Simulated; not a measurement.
# H6PbCNCl3 (CH3NH3PbCl3): the gap up the ladder of methods, part 2 of 2

Wanted: a ladder of band gaps for H6PbCNCl3 (CH3NH3PbCl3), from density functionals to G0W0.

Density functionals, hybrids and G0W0, plane waves, PAW. Known limits of the many-body steps: finite bands, screening cutoff and k mesh; no spin-orbit coupling in G0W0.

So far. Step 3 (PBEsol+SOC on the 4×4×4 mesh): Over mesh and listed points the gap is 1.272 eV, from k = (0.500, 0.500, 0.500) to k = (0.500, 0.500, 0.400). The least direct gap found is 1.349 eV, at k = (0.500, 0.500, 0.400). On the 4×4×4 mesh alone the same run gives 1.368 eV, so that mesh misses an edge of PBEsol+SOC: 1.368 − 1.272 = +0.096 eV.

The structure was built from a prototype and need not be the compound's stable phase.

**5. G0W0@PBEsol, 4×4×4 mesh, 734 empty bands, screening to 150 eV**

G0W0 replaces the xc potential by a self-energy built once from the orbitals of the start. Levels are corrected in the window of bands that the input names, at points of the mesh.

This step: G0W0 on PBEsol, plane waves, PAW.

File input.yaml:

```yaml
crystal:
  lattice:
    - [5.582027928, 0.0346817543, 0.0092765605]
    - [0.0346817543, 5.7106052944, -0.0110804417]
    - [0.0092765605, -0.0110804417, 5.5237935284]
  atoms:
    - { symbol: C, position: [0.8997534352, 0.9517575239, 0.999074878] }
    - { symbol: "N", position: [0.1380891441, 0.0603510891, 0.0010184688] }
    - { symbol: H, position: [0.9234559181, 0.7607875493, 0.9946526685] }
    - { symbol: H, position: [0.2371956657, 1.0138683877, 0.8468235856] }
    - { symbol: H, position: [0.8024549966, 0.0098064577, 0.8372042006] }
    - { symbol: H, position: [0.1304264579, 0.2421955577, 0.0044040272] }
    - { symbol: H, position: [0.801970655, 0.0041400868, 0.1637722649] }
    - { symbol: H, position: [0.2363759357, 1.0100344805, 0.1532891702] }
    - { symbol: Pb, position: [0.48373027, 0.4928763417, 0.4997650585] }
    - { symbol: Cl, position: [0.4179772021, 0.5440530184, -0.0003547467] }
    - { symbol: Cl, position: [0.437663249, -0.0126054413, 0.5008884755] }
    - { symbol: Cl, position: [-0.0196179633, 0.4218929459, 0.4991461978] }
kpoints:
  mp_grid: { grid: [4, 4, 4] }
hamiltonian:
  xc: pbesol
scf:
  occupations: { method: fixed }
gw:
  n_empty_bands: 734
  ecut_chi: 150.0
  qp_bands: [v4, c4]
  qp_kpoints: band_edges
  screening: { model: contour_deformation }
```

Launch:

```
> dft run input.yaml --threads 3 --pin off --max-ram 92160MiB --backend cuda --events-out ev --progress --plain --runs-dir out --devices 1 --max-vram 13GiB  # rebuilt from the run's record
```

Numbers of over 12 decimals in the logs are rounded to 6 here.

Log:

```text
GPUs: using 1 of 1 available (devices: 1).
[...]
GPU FFT provider: cuFFT
GPU libraries: cuBLAS 13.8.2, cuFFT 12.4.0, cuSOLVER 12.3.4
Crystal: 12 atoms, lattice volume = 176.073 Å³
Basis set: ecut = 420 eV, 3445 PW (Γ)
Bands: 37, of which v1, the nominal top of the filled ones, is band 25 counted from 1 (24 counted from 0)
Symmetry: 1 space group operations
[...]
k-points: 36 of 64 (time reversal used)
[...]
0    29      8.3885    -6.2838    -3.9046   -10.8214  0.7911     9.0312     9.0215  root
[...]
35    26      5.1195    -8.4232    -3.4451   -12.4396  0.8043     5.6956     5.6909  root
    35    27      5.1541    -8.1026    -3.4432   -12.1201  0.8070     5.7332     5.7285  root
    35    28      5.4233    -8.5948    -3.4218   -12.5758  0.8042     5.9870     5.9824  root
    35    29      8.4100    -4.6337    -3.8315    -9.2502  0.8198     9.2047     9.1950  root
[key lines of the parts left out:]
SCF converged after 7 iterations
Free energy (F): -15663.787546 eV
Fermi energy:    2.677895 eV
```

It took 2.9 min on 1 × NVIDIA H100 80GB HBM3 (shared by 6 runs) with 3 threads of AMD EPYC 7R13 (Zen 3), shared host; peak memory 5.8 GiB; 5.7 min of CPU time.

Numbers from this step:

| Item | Value |
| --- | --- |
| bands summed | 759 |
| RPA ε∞ on this mesh (eigenvalues) | 3.856, 3.981, 4.135 |
| plane waves in the screening matrix | 741 |
| G0W0 gap over the corrected points | 3.854 eV |
| k of the valence top | -0.5, -0.5, -0.5 |
| k of the conduction bottom | -0.5, -0.5, -0.5 |
| starting gap on the mesh | 2.442 eV |
| Z at the valence top | 0.7781 |
| Z at the conduction bottom | 0.8043 |
| least direct G0W0 gap over the corrected points | 3.854 eV |

Over 19 of 36 irreducible mesh points the G0W0 gap is 3.854 eV, direct, at k = (-0.500, -0.500, -0.500). The PBEsol gap of this run on the mesh is 2.442 eV. The two states that bound the G0W0 gap lie that far apart at the start, so the correction of the gap is 3.854 − 2.442 = +1.412 eV.

**6. The ladder**

Each gap is the least one over the points named; times are wall times on shared hosts, not benchmarks. A G0W0 time includes the run's own self-consistent start. Runs with listed points see these and the mesh alone, so an edge that moves elsewhere is missed. Rows marked * are further runs, not shown as steps, whose inputs differ from the G0W0 step on the same start in the columns given; solver thresholds can differ too. Symmetry makes (0.500, 0.500, 0.500) and (-0.500, -0.500, -0.500) one point.

```
       level   mesh       files, cutoff  bands summed, screening                            points  gap (eV)               valence top         conduction bottom  least direct gap (eV)     time
      PBEsol  4×4×4  soft_2 PAW, 420 eV                        -                     mesh and path     2.425     (0.500, 0.500, 0.500)     (0.500, 0.500, 0.400)                  2.442    4.8 s
  PBEsol+SOC  4×4×4  soft_2 PAW, 420 eV                        -            mesh and listed points     1.272     (0.500, 0.500, 0.500)     (0.500, 0.500, 0.400)                  1.349    5.5 s
       HSE06  4×4×4  soft_2 PAW, 420 eV                        -            mesh and listed points     3.250     (0.500, 0.500, 0.500)     (0.500, 0.500, 0.400)                  3.267     42 s
G0W0@PBEsol*  4×4×4  soft_2 PAW, 420 eV               210, 60 eV  19 of 36 irreducible mesh points     3.665  (-0.500, -0.500, -0.500)  (-0.500, -0.500, -0.500)                  3.665     54 s
 G0W0@PBEsol  4×4×4  soft_2 PAW, 420 eV              759, 150 eV  19 of 36 irreducible mesh points     3.854  (-0.500, -0.500, -0.500)  (-0.500, -0.500, -0.500)                  3.854  2.9 min
```

**7. Results**

| Quantity | Value |
| --- | --- |
| PBEsol, over mesh and path | 2.425 eV |
| PBEsol+SOC, over mesh and listed points | 1.272 eV |
| HSE06, over mesh and listed points | 3.250 eV |
| G0W0@PBEsol (759 bands, 4×4×4), over 19 of 36 irreducible mesh points | 3.854 eV |
| known limits | finite bands, screening cutoff and k mesh; no spin-orbit coupling in G0W0 |

What this shows: The rows run from 1.272 eV (PBEsol+SOC) to 3.854 eV (G0W0@PBEsol (759 bands, 4×4×4)). They differ in bands and screening cutoff of G0W0 and the points over which the gap was sought as well as in level, so only pairs that share these are like for like. PBEsol+SOC against PBEsol: 1.272 − 2.425 = −1.153 eV, with the same mesh, set of files (read in its fully relativistic form for the spin-orbit run) and cutoff, and both edges at the same k points. The spin-orbit run sees mesh and listed points alone, so its gap is an upper bound: the coupling can move an edge off these points, the more so as this crystal has no centre of inversion, and the change over the zone, its sign included where it is small, is not known. HSE06 against PBEsol: 3.250 − 2.425 = +0.825 eV, with the same mesh, files and cutoff, and both edges at the same k points. G0W0@PBEsol (759 bands, 4×4×4) moves the gap of its own start on the mesh by 3.854 − 2.442 = +1.412 eV, between the same two levels. Over mesh and path, PBEsol puts the conduction bottom at k = (0.500, 0.500, 0.400), where no G0W0 correction was computed. The G0W0 gap over the whole zone is therefore not known from this run; at its settings it can only be equal to or under the 3.854 eV found, and no correction is carried over from another point. For the start itself the gap is 2.425 eV over mesh and path and 2.442 eV on the mesh of the G0W0 run. What spin-orbit coupling does to the G0W0 levels was not computed, so no sum with the G0W0 gap is formed. For G0W0@PBEsol: from 210 bands and 60 eV to 759 bands and 150 eV the gap moves by 3.854 − 3.665 = +0.189 eV; bands and screening cutoff rise together, so their parts are not told apart. Two runs can't test a law of convergence, so the limit is not known. The G0W0 runs are scalar-relativistic. No pair of G0W0 runs that differ in the mesh alone is shown (4×4×4 is a supercell whose nearest images lie 22 Å apart), so the error from the mesh is not known here. G0W0 is shown with one set of atomic data (soft_2 PAW), so the error from the files is not known here. Failed or unusable runs of this series, left out of the table: G0W0@HSE06 (4×4×4 mesh, soft_2 PAW files, 420 eV, 341 empty bands) reached its time limit after 2.2 min.

[Paths, hosts, dates, memory and timing lines, banners, echoed tables and standing remarks are left out of the program output.]

[Logs are printed without paths, hosts, clocks, repeated set-up lines and the standing remarks that a program may print on its own settings, such as how far it seeks lower states.]

[Runs of the session that timed out or met a known fault of the program may be left out.]

[Cells called generated may have been cut or substituted from an entry of the Crystallography Open Database or the Materials Project.]

[Hosts, paths, dates, database ids (printed as entryN), source tags and the programs' standing remarks are cut or masked in the printed files.]

[Where an RPA ε∞ is given, it is that of the G0W0 mesh and is not shown converged in it. Names of k-points follow the symmetry that the program found, which can be lower than the space group named. Band edges on a path are those of the sampled points; other points can move an edge, and change direct to indirect where valleys lie close.]

[Hybrid gaps are those of their k-mesh and are not shown converged in it.]
